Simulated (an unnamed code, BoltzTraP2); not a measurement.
**Ca2SeO (invented, started as alpha-NaFeO2): deformation potentials from strained cells**

What does a small strain do to the gap and valleys of Ca2SeO (invented, started as alpha-NaFeO2)? The cell was relaxed beforehand at this level; its volume lies 7.1 % under that of the starting entry.

Calculated with the unnamed code; DFT LDA, scalar-relativistic, plane waves, PAW.

## (1) The starting structure

Symmetry: R-3m, No. 166, trigonal system. Conventional cell: a = 3.679 Å, b = 3.679 Å, c = 18.513 Å, α = 90.00°, β = 90.00°, γ = 120.00°. Nearest to O lie 6 Ca at 2.48 Å. Nearest to Se lie 6 Ca at 2.79 Å. Nearest to Ca lie 3 O at 2.48 Å and 3 Se at 2.79 Å. Farther neighbours and most contacts between anions are not listed.

Coordinates:

```cif
data_structure
_symmetry_space_group_name_H-M 'P 1'
_symmetry_Int_Tables_number 1
_cell_length_a 6.5262
_cell_length_b 6.5262
_cell_length_c 6.5262
_cell_angle_alpha 32.741
_cell_angle_beta 32.741
_cell_angle_gamma 32.741
_cell_volume 72.32
loop_
_atom_site_label
_atom_site_type_symbol
_atom_site_fract_x
_atom_site_fract_y
_atom_site_fract_z
_atom_site_occupancy
O1 O 0.00000 0.00000 0.00000 1
Se2 Se 0.50000 0.50000 0.50000 1
Ca3 Ca 0.26450 0.26450 0.26450 1
Ca4 Ca 0.73550 0.73550 0.73550 1
```

## (2) Tighter thresholds

The runs that follow take small differences, which need a base closer to rest than an ordinary relaxation gives.

input.yaml reads:

```yaml
crystal:
  lattice:
    - [1.8393854652, 1.0619696935, 6.1708933551]
    - [-1.8393854652, 1.0619696935, 6.1708933551]
    - [0.0, -2.123939387, 6.1708933551]
  atoms:
    - { symbol: O, position: [1.0, 0.0, 0.0] }
    - { symbol: Se, position: [0.5, 0.5, 0.5] }
    - { symbol: Ca, position: [0.2644987009, 0.2644987009, 0.2644987009] }
    - { symbol: Ca, position: [0.7355012991, 0.7355012991, 0.7355012991] }
kpoints:
  mp_grid: { grid: [9, 9, 9] }
hamiltonian:
  xc: lda
scf:
  occupations: { method: fixed }
output:
  forces: true
  stress: true
  eigenvalues: true
relax:
  adjacent_minimum: "off"
  f_tol: 0.001
  max_steps: 60
  cell: { stress_tol: 0.01 }
```

The run is started by

```bash
> dft run input.yaml --threads 2 --pin off --max-ram 5120MiB --backend cpu --events-out ev --progress --plain --runs-dir out
```

Numbers of over 12 decimals in the logs are rounded to 6 here.

The program printed:

```text
[...]
cell:  # Å, volume = 72.3202 Å³
    - [1.839303, 1.061922, 6.171097]
    - [-1.839303, 1.061922, 6.171097]
    - [0, -2.123844, 6.171097]
  atoms:
    - { symbol: O, position: [1.0, -5.551115123125783e-17, 0.0] }
    - { symbol: Se, position: [0.5, 0.5, 0.5] }
    - { symbol: Ca, position: [0.264504, 0.264504, 0.264504] }
    - { symbol: Ca, position: [0.735496, 0.735496, 0.735496] }
[key lines of the parts left out:]
SCF converged after 7 iterations
Free energy (F): -9490.922358 eV
Fermi energy:    9.153550 eV
P = ⅓ Tr σ = -0.0016 GPa (-0.016 kbar)
```

It took 18 s on 2 threads of Arm Neoverse V2, shared host; peak memory 0.43 GiB.

Little changed from the start: no atom moved by 0.005 Å and no cell edge by 0.1 %.

Numbers from this step:

* free energy: -9490.9224 eV
* pressure: -0.001642 GPa
* energy per atom: -2372.7306 eV
* volume per atom: 18.08 Å³
* VBM k: 0, 0, 0
* CBM k: 0.1111, -0.4444, -0.4444
* gap on the ground-state mesh: 1.327 eV
* direct gap on the ground-state mesh: 2.198 eV

## (3) Effective masses

Central differences along 13 directions give the curvature at each extremum. Two step lengths are used, which the caption names.

input.yaml reads:

```yaml
crystal:
  lattice:
    - [1.8393031759, 1.0619221837, 6.1710973549]
    - [-1.8393031759, 1.0619221837, 6.1710973549]
    - [0.0, -2.1238443674, 6.1710973549]
  atoms:
    - { symbol: O, position: [1.0, 0.0, 0.0] }
    - { symbol: Se, position: [0.5, 0.5, 0.5] }
    - { symbol: Ca, position: [0.2645036892, 0.2645036892, 0.2645036892] }
    - { symbol: Ca, position: [0.7354963108, 0.7354963108, 0.7354963108] }
kpoints:
  mp_grid: { grid: [9, 9, 9] }
hamiltonian:
  xc: lda
scf:
  occupations: { method: gaussian, width: 0.01 }
  n_extra_bands: 10
output:
  eigenvalues: true
  eigenstates:
    kpoints:
      - [0.0, -0.5, -0.5]
      - [0.002341874, -0.502341874, -0.5]
      - [0.001352081, -0.498647919, -0.502704163]
      - [0.007857285, -0.492142715, -0.492142715]
      - [0.002612021, -0.500699889, -0.501912132]
      - [0.000699889, -0.502612021, -0.498087868]
      - [0.007211894, -0.496100015, -0.49444406]
      - [-0.003899985, -0.507211894, -0.50555594]
      [... 151 more points cut here ...]
checkpoint:
  read: start.run
  write: ck
  compress: false
  write_wavefunctions: false
  write_every: 100000
```

The program printed:

```text
[...]
Crystal: 4 atoms, lattice volume = 72.320 Å³
Basis set: ecut = 420 eV, 1413 PW (Γ), FFT grids on a1−a3, a2−a3, a3
Bands: 31, of which v1, the nominal top of the filled ones, is band 21 counted from 1 (20 counted from 0)
Symmetry: 12 space group operations
[...]
k-points: 85 of 729
[...]
--- Band table (eV; the first three rows and the last of 85) ---
  k-point 0: bands = [... 17 lower, 6.1029, 7.7900, 9.1535, 9.1535, 11.3515, 12.6517, 12.6517, 12.9494, ... 6 higher]
  k-point 1: bands = [... 17 lower, 6.1175, 7.6341, 8.4439, 8.9811, 11.6596, 12.4467, 12.9632, 13.2267, ... 6 higher]
  k-point 2: bands = [... 17 lower, 6.1476, 7.1216, 7.4611, 8.6329, 12.0015, 12.2820, 13.4619, 13.5687, ... 6 higher]
  k-point 84: bands = [... 17 lower, 6.1737, 6.6379, 8.3650, 8.8081, 11.9682, 12.7676, 13.2320, 13.2953, ... 6 higher]
[key lines of the parts left out:]
SCF converged after 7 iterations
Free energy (F): -9490.922358 eV
Fermi energy:    9.816872 eV
```

Wall time 10 s (2 threads); peak memory 0.42 GiB; 20 s of CPU time.

This step gave:

| Quantity | Value |
| --- | --- |
| gap | 1.283 eV |
| least direct gap at the extrema | 2.198 eV |

Principal masses from central differences at 0.008 and 0.03 1/Å; none where several bands meet, where no mass tensor could be fitted or where the gap at the point is too small for a parabola. Band extrema:

| band | point | k1 | k2 | k3 | valleys in the zone | degeneracy | E - E_VBM (eV) | direct gap there (eV) | m1 (m_e) | m2 (m_e) | m3 (m_e) | DOS mass of one valley (m_e) | conductivity mass (m_e) | non-parabolicity (1/eV) |
| --- | --- | --- | --- | --- | --- | --- | --- | --- | --- | --- | --- | --- | --- | --- |
| conduction | F | 0 | -0.5 | -0.5 | 3 | 1 | 1.283 | 2.242 | 0.269 | 0.373 | 1.53 | 0.536 | 0.426 | - |
| conduction | Γ | 0 | 0 | 0 | 1 | 1 | 2.198 | 2.198 | 0.293 | 0.485 | 0.485 | 0.41 | 0.398 | - |
| valence | Γ | 0 | 0 | 0 | 1 | 2 | 0 | 2.198 | - | - | - | - | - | - |

The refined gap is 1.283 eV, 44 meV under the value on the ground-state mesh, which misses an extremum.

## (4) Strained cell: uniform, +0.5 %

Uniform scaling of the cell gives the volume potentials and the stiffness against it.

The cell differs from the one that the last finished run ended in (a 6.526 → 6.559 Å, b 6.526 → 6.559 Å, c 6.526 → 6.559 Å).

input.yaml reads:

```yaml
crystal:
  lattice:
    - [1.8484996918, 1.0672317946, 6.2019528416]
    - [-1.8484996918, 1.0672317946, 6.2019528416]
    - [0.0, -2.1344635893, 6.2019528416]
  atoms:
    - { symbol: O, position: [1.0, 0.0, 0.0] }
    - { symbol: Se, position: [0.5, 0.5, 0.5] }
    - { symbol: Ca, position: [0.2645036892, 0.2645036892, 0.2645036892] }
    - { symbol: Ca, position: [0.7354963108, 0.7354963108, 0.7354963108] }
kpoints:
  mp_grid: { grid: [9, 9, 9] }
hamiltonian:
  xc: lda
scf:
  occupations: { method: gaussian, width: 0.01 }
  n_extra_bands: 8
output:
  forces: true
  stress: true
  eigenvalues: true
  eigenstates:
    kpoints: [[0.0, 0.5, 0.5], [0.5, 0.0, 0.5], [0.5, 0.5, 0.0], [0.0, 0.0, 0.0]]
  write_potential: true
  volumetric_format: npy
relax:
  adjacent_minimum: "off"
  f_tol: 0.002
  max_steps: 30
```

The program printed:

```text
[...]
--- Relaxed structure (3 steps of the walk, 2 accepted, 0 SCFs on fresh bases) ---
  F+E_penalty+E_count = -9490.91835889 eV   max|allowed force component| = 4.886e-7 eV/Å
  atoms:
    - { symbol: O, position: [1.0, -1.1102230246251565e-16, 0.0] }
    - { symbol: Se, position: [0.5, 0.5, 0.5] }
    - { symbol: Ca, position: [0.264380, 0.264380, 0.264380] }
    - { symbol: Ca, position: [0.735620, 0.735620, 0.735620] }
[key lines of the parts left out:]
SCF converged after 6 iterations
Free energy (F): -9490.918359 eV
Fermi energy:    9.633469 eV
P = ⅓ Tr σ = -1.1665 GPa (-11.665 kbar)
```

Elapsed: 16 s, on 2 threads; peak memory 0.43 GiB; 31 s of CPU time.

Hardly anything moved in the relaxation; the energy changed by under 0.2 meV an atom.

From the run's Fermi level; bands 1 to 21 are filled. Levels at the listed points:

| k1 | k2 | k3 | band 19 (eV) | band 20 (eV) | band 21 (eV) | band 22 (eV) | band 23 (eV) | band 24 (eV) |
| --- | --- | --- | --- | --- | --- | --- | --- | --- |
| 0 | 0.5 | 0.5 | -3.242 | -2.552 | -1.629 | 0.6436 | 3.883 | 4.076 |
| 0.5 | 0 | 0.5 | -3.242 | -2.552 | -1.629 | 0.6436 | 3.883 | 4.076 |
| 0.5 | 0.5 | 0 | -3.242 | -2.552 | -1.629 | 0.6436 | 3.883 | 4.076 |
| 0 | 0 | 0 | -2.023 | -0.687 | -0.687 | 1.461 | 2.827 | 2.827 |

The pressure is -1.17 GPa.

## (5) Strained cell: uniform, -0.5 %

The same strain reversed: the difference of the two runs gives the linear term.

The cell differs from the one that the last finished run ended in (a 6.559 → 6.494 Å, b 6.559 → 6.494 Å, c 6.559 → 6.494 Å).

input.yaml, as its differences from that of step 4:

```diff
@@ -2,5 +2,5 @@
   lattice:
-    - [1.8484996918, 1.0672317946, 6.2019528416]
-    - [-1.8484996918, 1.0672317946, 6.2019528416]
-    - [0.0, -2.1344635893, 6.2019528416]
+    - [1.83010666, 1.0566125728, 6.1402418681]
+    - [-1.83010666, 1.0566125728, 6.1402418681]
+    - [0.0, -2.1132251456, 6.1402418681]
   atoms:
```

The program printed:

```text
[...]
Crystal: 4 atoms, lattice volume = 71.241 Å³
Basis set: ecut = 420 eV, 1389 PW (Γ), FFT grids on a1−a2, a2, −a2+a3
Bands: 29, of which v1, the nominal top of the filled ones, is band 21 counted from 1 (20 counted from 0)
Symmetry: 12 space group operations
[...]
k-points: 85 of 729
[...]
--- Relaxed structure (3 steps of the walk, 2 accepted, 0 SCFs on fresh bases) ---
  F+E_penalty+E_count = -9490.91817239 eV   max|allowed force component| = 8.584e-6 eV/Å
  atoms:
    - { symbol: O, position: [1.0, 5.551115123125783e-17, -5.551115123125783e-17] }
    - { symbol: Se, position: [0.5, 0.5, 0.5] }
    - { symbol: Ca, position: [0.264627, 0.264627, 0.264627] }
    - { symbol: Ca, position: [0.735373, 0.735373, 0.735373] }
[key lines of the parts left out:]
SCF converged after 6 iterations
Free energy (F): -9490.918172 eV
Fermi energy:    10.003672 eV
P = ⅓ Tr σ = 1.2458 GPa (12.458 kbar)
```

Run time: 15 s. Hardware: 2 threads; peak memory 0.43 GiB; 30 s of CPU time.

No atom moved by 0.005 Å in the relaxation.

From the run's Fermi level; bands 1 to 21 are filled. Levels at the listed points:

| k1 | k2 | k3 | band 19 (eV) | band 20 (eV) | band 21 (eV) | band 22 (eV) | band 23 (eV) | band 24 (eV) |
| --- | --- | --- | --- | --- | --- | --- | --- | --- |
| 0 | 0.5 | 0.5 | -3.318 | -2.564 | -1.615 | 0.5945 | 3.992 | 4.173 |
| 0.5 | 0 | 0.5 | -3.318 | -2.564 | -1.615 | 0.5945 | 3.992 | 4.173 |
| 0.5 | 0.5 | 0 | -3.318 | -2.564 | -1.615 | 0.5945 | 3.992 | 4.173 |
| 0 | 0 | 0 | -2.03 | -0.639 | -0.639 | 1.609 | 2.842 | 2.842 |

The pressure is 1.25 GPa.

## (6) Strained cell: along x, +0.5 %

A stretch along x gives the potentials and stresses for that axis.

input.yaml, as its differences from that of step 5:

```diff
@@ -2,5 +2,5 @@
   lattice:
-    - [1.83010666, 1.0566125728, 6.1402418681]
-    - [-1.83010666, 1.0566125728, 6.1402418681]
-    - [0.0, -2.1132251456, 6.1402418681]
+    - [1.8484996918, 1.0619221837, 6.1710973549]
+    - [-1.8484996918, 1.0619221837, 6.1710973549]
+    - [0.0, -2.1238443674, 6.1710973549]
   atoms:
```

The program printed:

```text
[...]
Crystal: 4 atoms, lattice volume = 72.682 Å³
Basis set: ecut = 420 eV, 1417 PW (Γ), FFT grids on a1−a2, a2, −a2+a3
Bands: 29, of which v1, the nominal top of the filled ones, is band 21 counted from 1 (20 counted from 0)
Symmetry: 4 space group operations
[...]
k-points: 205 of 729
[...]
--- Relaxed structure (4 steps of the walk, 4 accepted, 0 SCFs on fresh bases) ---
  F+E_penalty+E_count = -9490.92162202 eV   max|allowed force component| = 1.303e-5 eV/Å
  atoms:
    - { symbol: O, position: [1.0, 5.551115123125783e-17, 0.0] }
    - { symbol: Se, position: [0.5, 0.5, 0.5] }
    - { symbol: Ca, position: [0.263629, 0.263629, 0.266164] }
    - { symbol: Ca, position: [0.736371, 0.736371, 0.733836] }
[key lines of the parts left out:]
SCF converged after 6 iterations
Free energy (F): -9490.921622 eV
Fermi energy:    9.754061 eV
P = ⅓ Tr σ = -0.3945 GPa (-3.945 kbar)
```

Run time: 46 s. Hardware: 2 threads; peak memory 0.58 GiB.

Step by step:

| step | energy less that of the first step (eV) | largest force component (eV/Å) |
| --- | --- | --- |
| 1 | 0.0000 | 0.0210 |
| 2 | -0.0001 | 0.0168 |
| 3 | -0.0001 | 0.0055 |
| 4 | -0.0001 | 0.0000 |

The run keeps the 4 symmetry operations that it works with, so distortions that break them were not tested.

Final coordinates:

```cif
data_structure
_symmetry_space_group_name_H-M 'P 1'
_symmetry_Int_Tables_number 1
_cell_length_a 6.5289
_cell_length_b 6.5289
_cell_length_c 6.5263
_cell_angle_alpha 32.774
_cell_angle_beta 32.774
_cell_angle_gamma 32.893
_cell_volume 72.68
loop_
_atom_site_label
_atom_site_type_symbol
_atom_site_fract_x
_atom_site_fract_y
_atom_site_fract_z
_atom_site_occupancy
O1 O 0.00000 0.00000 0.00000 1
Se2 Se 0.50000 0.50000 0.50000 1
Ca3 Ca 0.26363 0.26363 0.26616 1
Ca4 Ca 0.73637 0.73637 0.73384 1
```

From the run's Fermi level; bands 1 to 21 are filled. Levels at the listed points:

| k1 | k2 | k3 | band 19 (eV) | band 20 (eV) | band 21 (eV) | band 22 (eV) | band 23 (eV) | band 24 (eV) |
| --- | --- | --- | --- | --- | --- | --- | --- | --- |
| 0 | 0.5 | 0.5 | -3.254 | -2.554 | -1.619 | 0.6326 | 3.928 | 4.106 |
| 0.5 | 0 | 0.5 | -3.254 | -2.554 | -1.619 | 0.6326 | 3.928 | 4.106 |
| 0.5 | 0.5 | 0 | -3.26 | -2.547 | -1.666 | 0.6208 | 3.921 | 4.123 |
| 0 | 0 | 0 | -2.015 | -0.7012 | -0.665 | 1.52 | 2.807 | 2.843 |

First to last step the energy falls by 0.000 eV; the largest move, 0.005 Å, is that of Ca4 and 1 other atom alike.

## (7) Strained cell: along x, -0.5 %

The same strain reversed: the difference of the two runs gives the linear term.

input.yaml, as its differences from that of step 6:

```diff
@@ -2,4 +2,4 @@
   lattice:
-    - [1.8484996918, 1.0619221837, 6.1710973549]
-    - [-1.8484996918, 1.0619221837, 6.1710973549]
+    - [1.83010666, 1.0619221837, 6.1710973549]
+    - [-1.83010666, 1.0619221837, 6.1710973549]
     - [0.0, -2.1238443674, 6.1710973549]
```

The program printed:

```text
[...]
Crystal: 4 atoms, lattice volume = 71.959 Å³
Basis set: ecut = 420 eV, 1409 PW (Γ), FFT grids on a1−a2, a2, −a2+a3
Bands: 29, of which v1, the nominal top of the filled ones, is band 21 counted from 1 (20 counted from 0)
Symmetry: 4 space group operations
[...]
k-points: 205 of 729
[...]
--- Relaxed structure (4 steps of the walk, 4 accepted, 0 SCFs on fresh bases) ---
  F+E_penalty+E_count = -9490.92159899 eV   max|allowed force component| = 1.266e-5 eV/Å
  atoms:
    - { symbol: O, position: [1.0, 5.551115123125783e-17, 0.0] }
    - { symbol: Se, position: [0.5, 0.5, 0.5] }
    - { symbol: Ca, position: [0.265352, 0.265352, 0.262891] }
    - { symbol: Ca, position: [0.734648, 0.734648, 0.737109] }
[key lines of the parts left out:]
SCF converged after 6 iterations
Free energy (F): -9490.921599 eV
Fermi energy:    9.893331 eV
P = ⅓ Tr σ = 0.4054 GPa (4.054 kbar)
```

Elapsed: 46 s, on 2 threads; peak memory 0.57 GiB.

Step by step:

| step | energy less that of the first step (eV) | largest force component (eV/Å) |
| --- | --- | --- |
| 1 | 0.0000 | 0.0209 |
| 2 | -0.0001 | 0.0155 |
| 3 | -0.0001 | 0.0062 |
| 4 | -0.0001 | 0.0000 |

The run keeps the 4 symmetry operations that it works with, so distortions that break them were not tested.

The relaxed structure:

```xyz
4
Lattice="1.8301 1.0619 6.1711 -1.8301 1.0619 6.1711 0.0000 -2.1238 6.1711" Properties=species:S:1:pos:R:3 pbc="T T T"
O     1.8301    1.0619    6.1711
Se    0.0000    0.0000    9.2566
Ca    0.0000    0.0052    4.8974
Ca    0.0000   -0.0052   13.6159
```

From the run's Fermi level; bands 1 to 21 are filled. Levels at the listed points:

| k1 | k2 | k3 | band 19 (eV) | band 20 (eV) | band 21 (eV) | band 22 (eV) | band 23 (eV) | band 24 (eV) |
| --- | --- | --- | --- | --- | --- | --- | --- | --- |
| 0 | 0.5 | 0.5 | -3.319 | -2.575 | -1.639 | 0.5933 | 3.933 | 4.127 |
| 0.5 | 0 | 0.5 | -3.319 | -2.575 | -1.639 | 0.5933 | 3.933 | 4.127 |
| 0.5 | 0.5 | 0 | -3.312 | -2.583 | -1.591 | 0.6048 | 3.941 | 4.112 |
| 0 | 0 | 0 | -2.051 | -0.6748 | -0.6376 | 1.535 | 2.813 | 2.85 |

First to last step the energy falls by 0.000 eV; the largest move, 0.005 Å, is that of Ca3 and 1 other atom alike.

## (8) Strained cell: along z, +0.5 %

A stretch along z gives the potentials and stresses for that axis.

The cell differs from the one that the last finished run ended in (a 6.524 → 6.556 Å, b 6.524 → 6.556 Å, c 6.526 → 6.556 Å).

input.yaml, as its differences from that of step 7:

```diff
@@ -2,5 +2,5 @@
   lattice:
-    - [1.83010666, 1.0619221837, 6.1710973549]
-    - [-1.83010666, 1.0619221837, 6.1710973549]
-    - [0.0, -2.1238443674, 6.1710973549]
+    - [1.8393031759, 1.0619221837, 6.2019528416]
+    - [-1.8393031759, 1.0619221837, 6.2019528416]
+    - [0.0, -2.1238443674, 6.2019528416]
   atoms:
```

The program printed:

```text
[...]
Crystal: 4 atoms, lattice volume = 72.682 Å³
Basis set: ecut = 420 eV, 1413 PW (Γ), FFT grids on a1−a2, a2, −a2+a3
Bands: 29, of which v1, the nominal top of the filled ones, is band 21 counted from 1 (20 counted from 0)
Symmetry: 12 space group operations
[...]
k-points: 85 of 729
[...]
--- Relaxed structure (3 steps of the walk, 2 accepted, 0 SCFs on fresh bases) ---
  F+E_penalty+E_count = -9490.92157710 eV   max|allowed force component| = 2.867e-5 eV/Å
  atoms:
    - { symbol: O, position: [1.000000, 0.0, 0.0] }
    - { symbol: Se, position: [0.500000, 0.500000, 0.5] }
    - { symbol: Ca, position: [0.264440, 0.264440, 0.264440] }
    - { symbol: Ca, position: [0.735560, 0.735560, 0.735560] }
[key lines of the parts left out:]
SCF converged after 6 iterations
Free energy (F): -9490.921577 eV
Fermi energy:    9.769267 eV
P = ⅓ Tr σ = -0.4028 GPa (-4.028 kbar)
```

Elapsed: 15 s, on 2 threads; peak memory 0.43 GiB.

[end of part 1 of 2]

[Launcher and loader lines and one remark on files are left out of these logs.]

[Logs are printed without paths, hosts, clocks, repeated set-up lines and the standing remarks that a program may print on its own settings, such as how far it seeks lower states.]

[Hosts, paths, dates, database ids (printed as entryN), source tags and the programs' standing remarks are cut or masked in the printed files.]
